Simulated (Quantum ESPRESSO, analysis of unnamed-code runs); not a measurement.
# BN (P6_3mc):H_N (+1), modes by finite differences (Quantum ESPRESSO), part 2 of 2

Aim: the highest vibrational modes at H_N in BN (P6_3mc), charge +1, from forces under small displacements. Model: a cell of 128 host atoms with 1 N taken out and 1 H put in.

Quantum ESPRESSO 7.5; Quantum ESPRESSO plane-wave DFT, PBEsol, GBRV 1.5 PBEsol potentials; relaxation and finite-displacement force constants of a defect supercell.

So far: Starting point; Relaxation.

### 2. Relaxation (continued)

Level of this step: Quantum ESPRESSO plane-wave DFT, PBEsol, GBRV 1.5 PBEsol potentials; relaxation of all atoms of a defect supercell at fixed charge in a uniform background (Quantum ESPRESSO).

The steps of the relaxation:

```csv
step,energy less that of the first step (eV)
0,0.0000
1,-1.9481
2,-2.2485
3,-2.3778
4,-2.4531
5,-2.5429
6,-2.6180
7,-2.6729
8,-2.7422
9,-2.7689
10,-2.7755
11,-2.7796
12,-2.7806
13,-2.7811
14,-2.7812
15,-2.7813
```

The atoms that moved most (Å):

```csv
atom,dx,dy,dz,length
H94,0.003,-0.006,-0.439,0.440
B4,0.007,-0.161,0.082,0.181
B82,-0.139,0.081,0.073,0.176
B113,0.110,0.088,0.071,0.158
B24,0.011,-0.012,-0.108,0.110
B84,0.014,0.054,0.019,0.059
B69,-0.030,-0.027,0.024,0.047
B17,0.008,-0.045,-0.003,0.046
```

First to last step the energy falls by 2.781 eV; the largest move, 0.44 Å, is that of H94.

### 3. Displaced atoms

Forces at +u and −u give one row of force constants by a central difference; the threshold is tighter, since small differences of forces are read.

5 atoms, the light atom and those nearest to it (B4, B24, B82, H94 and B113) are moved by ±0.015 Å along x, y and z, one at a time: 30 runs. The first:

pw.in reads:

```
&CONTROL
  calculation = 'scf'
  prefix = 'pwscf'
  outdir = './tmp'
  pseudo_dir = './pseudo'
  tprnfor = .true.
  disk_io = 'low'
/
&SYSTEM
  ibrav = 0
  nat = 128
  ntyp = 3
  ecutwfc = 45
  ecutrho = 360
  nbnd = 262
  occupations = 'smearing'
  smearing = 'fd'
  degauss = 0.00073499
  nspin = 2
  starting_magnetization(1) = 0.1667
  starting_magnetization(2) = 0.1
  starting_magnetization(3) = 0.5
  tot_magnetization = 1
  tot_charge = 1
  nosym = .true.
/
&ELECTRONS
  conv_thr = 3d-09
  electron_maxstep = 100
  mixing_beta = 0.3
  startingpot = 'file'
  startingwfc = 'file'
/
ATOMIC_SPECIES
B     10.8100 b_pbesol_v1.4.uspp.F.UPF
N     14.0070 n_pbesol_v1.2.uspp.F.UPF
H      1.0080 h_pbesol_v1.4.uspp.F.UPF
CELL_PARAMETERS angstrom
  -7.6266155034    4.4032285547    8.4104861572
   7.6266155034   -4.4032285547    8.4104861572
   2.5422051678    4.4032285547   -8.4104861572
ATOMIC_POSITIONS crystal
B      0.1645686998    0.0816205941    0.2483546276
B      0.1657334048    0.3329474476   -0.0028680719
[... 1 atom line left out ...]
B      0.4046082478    0.3312500337    0.2250879231
[... 19 atom lines left out ...]
B      0.4500434923    0.2833739146    0.4994833205
[... 57 atom lines left out ...]
B      0.6809275968    0.3297383116    0.4995574785
[... 11 atom lines left out ...]
H      0.5244914123    0.3583448717    0.4993937490
[... 18 atom lines left out ...]
B      0.6804946204    0.6056281710    0.7753605787
[... 11 atom lines left out ...]
N      0.5520373695    0.6326268435    0.7467011611
[... 2 atom lines left out ...]
N      0.8023173424    0.8855258678    0.7494525449
K_POINTS gamma
```

Started as:

```
> OMP_NUM_THREADS=1 mpirun -n 4 pw.x -in pw.in > pw.out
```

The program printed:

```text
[shortened: banners, details of potentials and solvers, and blank lines are left out]
[banner, memory and clock lines left out]
     gamma-point specific algorithms are used
     one sub-group per band group will be used
     bravais-lattice index     =            0
     lattice parameter (alat)  =      23.0120  a.u.
     unit-cell volume          =    5082.6419 (a.u.)^3
     number of atoms/cell      =          128
     number of atomic types    =            3
     number of electrons       =       507.00 (up: 254.00, down: 253.00)
     number of Kohn-Sham states=          262
     kinetic-energy cutoff     =      45.0000  Ry
     charge density cutoff     =     360.0000  Ry
     scf convergence threshold =      3.0E-09
     mixing beta               =       0.3000
     number of iterations used =            8  plain     mixing
     Exchange-correlation= SLA  PW   PSX  PSC
                           (   1   4  10   8   0   0   0)
     crystal axes: (cart. coord. in units of alat)
[...]
total energy              =   -1686.62249528 Ry
     estimated scf accuracy    <       0.00251455 Ry
     total magnetization       =     1.00 Bohr mag/cell
[...]
iteration #  8     ecut=    45.00 Ry     beta= 0.30
[...]
k = 0.0000 0.0000 0.0000 ( 12938 PWs)   bands (ev):
    -9.1935  -7.9169  -7.8481  -7.7679  -7.7105  -7.6655  -7.5400  -7.5374
[...]
k = 0.0000 0.0000 0.0000 ( 12938 PWs)   bands (ev):
    -9.1860  -7.9079  -7.8435  -7.7556  -7.7070  -7.6517  -7.5374  -7.5340
[...]
the spin up/dw Fermi energies are    14.5122   12.8118 ev
!    total energy              =   -1686.62280008 Ry
     estimated scf accuracy    <          2.4E-09 Ry
[...]
total magnetization       =     1.00 Bohr mag/cell
     absolute magnetization    =     1.10 Bohr mag/cell
     convergence has been achieved in   8 iterations
     Forces acting on atoms (cartesian axes, Ry/au):
     atom    1 type  1   force =    -0.00001825    0.00006890    0.00005151
[...]
Total force =     0.024740     Total SCF correction =     0.000080
```

Force on H94 when it is itself moved (eV/Å):

```csv
move,Fx,Fy,Fz
−x,0.0666,-0.0029,0.0000
+x,-0.0498,-0.0032,-0.0002
−y,0.0086,0.0555,-0.0002
+y,0.0083,-0.0612,0.0000
−z,0.0086,-0.0031,0.2182
+z,0.0083,-0.0028,-0.1958
```

### 4. The modes

The force constants among the moved atoms are symmetrised, corrected on the diagonal by the sum over all atoms, weighted by the masses and diagonalised.

Frequencies (cm⁻¹): 541, 542, 599, 806, 828, 829, 945, 945, 966, 969, 970, 998, 1098, 1099, 1984.

The highest, neighbours within 1.3 cm⁻¹ together:

```csv
mode (cm⁻¹),modes,mostly on,share
1984,1,H94,0.94
1099,2,H94,0.69
998,1,3 B atoms,0.98
969,2,3 B atoms,0.99
966,1,3 B atoms,1.00
945,2,4 B atoms,1.00
829,2,B24,0.66
806,1,B24,0.80
```

With one mass changed (modes that lie mostly on that atom and can be followed):

```csv
atom,new mass (u),mode (cm⁻¹),with the new mass (cm⁻¹),old over new
H94,2.014,1984,1457,1.362
```

### 5. Results

* atoms displaced: 5
* highest modes: 1984, 1099 (2 modes), 998, 969 (2 modes) cm⁻¹
* highest mode lies on: H94, share 0.94

In words: The highest mode lies at 1984 cm⁻¹, with a share of 0.94 on H94. In the relaxed cell the nearest neighbours of H94 are B24 at 1.26 Å, B4 at 1.94 Å and B113 at 1.94 Å. A mass of 2.01 u on H94 moves the 1984 cm⁻¹ mode to 1457 cm⁻¹, a ratio of 1.362 against 1.414 for the atom alone on a fixed wall. The host's spectrum isn't part of this session; modes inside it are discrete here only because the other atoms are held. Limits: harmonic modes at zero temperature, one cell at the zone centre, and PBEsol's own bond lengths, which move frequencies by a few per cent; hydrogen in a bridge or a short hydrogen bond is strongly anharmonic, and modes on the outer displaced atoms depend on the cut.

[Logs are printed without paths, hosts, clocks, repeated set-up lines and the standing remarks that a program may print on its own settings, such as how far it seeks lower states.]

[Hosts, paths, dates, database ids (printed as entryN), source tags and the programs' standing remarks are cut or masked in the printed files.]
